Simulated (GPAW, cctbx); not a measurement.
# What do these deviations say about the bonding?

(CdTe)1(HgTe)1, P-4m2 (no. 115), a = 4.6887 Å, b = 4.6887 Å, c = 6.6256 Å, α = 90.00°, β = 90.00°, γ = 90.00°.

```csv
atom,mult.,x,y,z
Hg1,1,1/2,1/2,1/2
Te1,2,1/2,0,0.2477
Cd1,1,0,0,0
```

The cell is a (CdTe)1(HgTe)1 superlattice along [001] of the zinc-blende type, started at the mean lattice constant and relaxed freely, with no substrate.

Absolute values of the static structure factors of the conventional cell from DFT (PBE, GPAW) against free spherical atoms, in electrons:

```
hkl  d (Å)  free atoms  crystal
001  6.626       30.12    30.11
100  4.689       31.08    31.07
101  3.827      148.92   148.93
110  3.315       24.34    24.05
002  3.313       24.38    24.09
111  2.965       31.11    31.11
102  2.706       29.60    29.60
200  2.344      186.72   186.55
112  2.343      186.66   186.49
201  2.210       27.41    27.40
```

**Question.** Which way does charge move, and which reflections show it best?

Project each element's phase sum on the total phase. |F| rises if density moves to atoms that scatter in phase and falls if it moves to atoms that scatter against it; the rule is for low angles, since changes of shape take over beyond. Where all elements are in phase the terms compete, and the compactness of the donor's and the acceptor's density matters too.

| hkl | Hg in phase | Te in phase | Cd in phase | change (e) | (%) |
| --- | --- | --- | --- | --- | --- |
| 001 | +1.0 | 0.0 | -1.0 | -0.01 | 0.0 |
| 100 | +1.0 | 0.0 | -1.0 | -0.01 | 0.0 |
| 101 | +0.8 | +1.2 | +0.8 | +0.01 | 0.0 |
| 110 | +1.0 | -2.0 | +1.0 | -0.29 | -1.2 |
| 002 | +1.0 | -2.0 | +1.0 | -0.29 | -1.2 |
| 111 | +1.0 | 0.0 | -1.0 | 0.00 | 0.0 |
| 102 | +1.0 | 0.0 | -1.0 | 0.00 | 0.0 |
| 200 | +1.0 | +2.0 | +1.0 | -0.17 | -0.1 |

Low-angle reflections that set elements apart and change by more than 0.05 e: 110 and 002 (001, 100, 111 and 102 hardly move and tell little). The signs fit a gain of density on Te and a loss on Hg and Cd. The best witness is 110, -1.2 %, where Te enters with -2.0. The real-space density agrees: Voronoi charges Hg +0.19, Te -0.20, Cd +0.21 e. The shortest bond, Te–Cd, has Δρ = +0.06 e/Å³ at its midpoint.

Wall times of the underlying runs (CdHgTe2), on shared hosts:

| program | run | level | atoms | k-mesh | cutoff | hardware | wall time |
| --- | --- | --- | --- | --- | --- | --- | --- |
| GPAW | relaxation | PBE | 4 | 5×5×4 | 570 eV | 4 MPI ranks of Arm Neoverse N1 | 68 s |
| GPAW | SCF and density | PBE | 4 | 6×6×4 | 450 eV | 4 MPI ranks of Arm Neoverse N1 | 31 s |
| cctbx | structure factors | – | – | – | – | 1 thread of Arm Neoverse N1 | 0.51 s |

Each time is that of one step. Some steps read the files of earlier runs, which need not all be listed here.

[Outputs are excerpts: Python notices, other lines and further rows are left out; steps that failed or that the build refused (PBEsol, TPSS) are not shown.]

[Logs are printed without paths, hosts, clocks, repeated set-up lines and the standing remarks that a program may print on its own settings, such as how far it seeks lower states.]
